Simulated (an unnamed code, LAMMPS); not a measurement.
# What went wrong? glassy 33Al2O3-67P2O5 (mol %) (57 atoms)

Program: the unnamed code. The cell: 6 Al, 12 P and 39 O.

input.yaml reads:

```yaml
crystal:
  lattice:
    - [9.2584, 0.0, 0.0]
    - [0.0, 9.2584, 0.0]
    - [0.0, 0.0, 9.2584]
  atoms:
    - { symbol: Al, position: [0.39835, 0.40067, 0.16784] }
    - { symbol: Al, position: [0.024, 0.75179, 0.173] }
    - { symbol: Al, position: [0.63479, 0.67704, 0.41655] }
    - { symbol: Al, position: [0.17798, 0.5343, 0.67646] }
    - { symbol: Al, position: [0.33648, 0.9697, 0.92638] }
    - { symbol: Al, position: [0.8689, 0.1274, 0.88945] }
    - { symbol: P, position: [0.24822, 0.05187, 0.57617] }
    - { symbol: P, position: [0.9577, 0.80124, 0.84924] }
    - { symbol: P, position: [0.93175, 0.1637, 0.54839] }
    - { symbol: P, position: [0.7848, 0.49097, 0.17933] }
    - { symbol: P, position: [0.60556, 0.14375, 0.09211] }
    - { symbol: P, position: [0.63404, 0.45441, 0.87551] }
    - { symbol: P, position: [0.2808, 0.76053, 0.41846] }
    - { symbol: P, position: [0.38539, 0.62641, 0.92522] }
    - { symbol: P, position: [0.14022, 0.18338, 0.09225] }
    - { symbol: P, position: [0.79603, 0.96317, 0.31164] }
    - { symbol: P, position: [0.37887, 0.33745, 0.5088] }
    - { symbol: P, position: [0.84351, 0.47018, 0.62096] }
    [... 33 atom lines left out ...]
    - { symbol: O, position: [0.26159, 0.38769, 0.60965] }
    - { symbol: O, position: [0.37452, 0.78875, 0.93435] }
    - { symbol: O, position: [0.74826, 0.43294, 0.75365] }
    - { symbol: O, position: [0.09395, 0.12198, 0.56246] }
    - { symbol: O, position: [0.105, 0.14517, 0.24808] }
    - { symbol: O, position: [0.26428, 0.9129, 0.48151] }
kpoints:
  mp_grid: { grid: [1, 1, 1] }
hamiltonian:
  xc: pbe
scf:
  occupations: { method: gaussian, width: 0.05 }
  eigensolver: { kind: { support_functions: { accuracy: fast } } }
  max_iter: 100
output:
  forces: true
```

The run is started by

```sh
$ dft run input.yaml --threads 4 --pin off --max-ram 8192MiB --backend cpu --events-out ev --progress --plain --runs-dir out
```

What it wrote:

```text
Error: YAML parse error: error: line 70 column 47: unknown variant `fast`, expected one of low, medium, high
  --> <input>:70:47
   |
68 | scf:
69 |   occupations: { method: gaussian, width: 0.05 }
70 |   eigensolver: { kind: { support_functions: { accuracy: fast } } }
   |                                               ^ unknown variant `fast`, expected one of low, medium, high
71 |   max_iter: 100
72 | output:
   |
```

Elapsed: 0.03 s, on 4 threads of Arm Neoverse V2, shared host; peak memory 0.021 GiB.

**Question.** What is wrong with this input, and how is it mended?

An unknown accuracy word: support_functions.accuracy = "fast".

The fix is to type low, medium or high.

The program refused it before any cycle.

[Logs are printed without paths, hosts, clocks, repeated set-up lines and the standing remarks that a program may print on its own settings, such as how far it seeks lower states.]

[Hosts, paths, dates, database ids (printed as entryN), source tags and the programs' standing remarks are cut or masked in the printed files.]
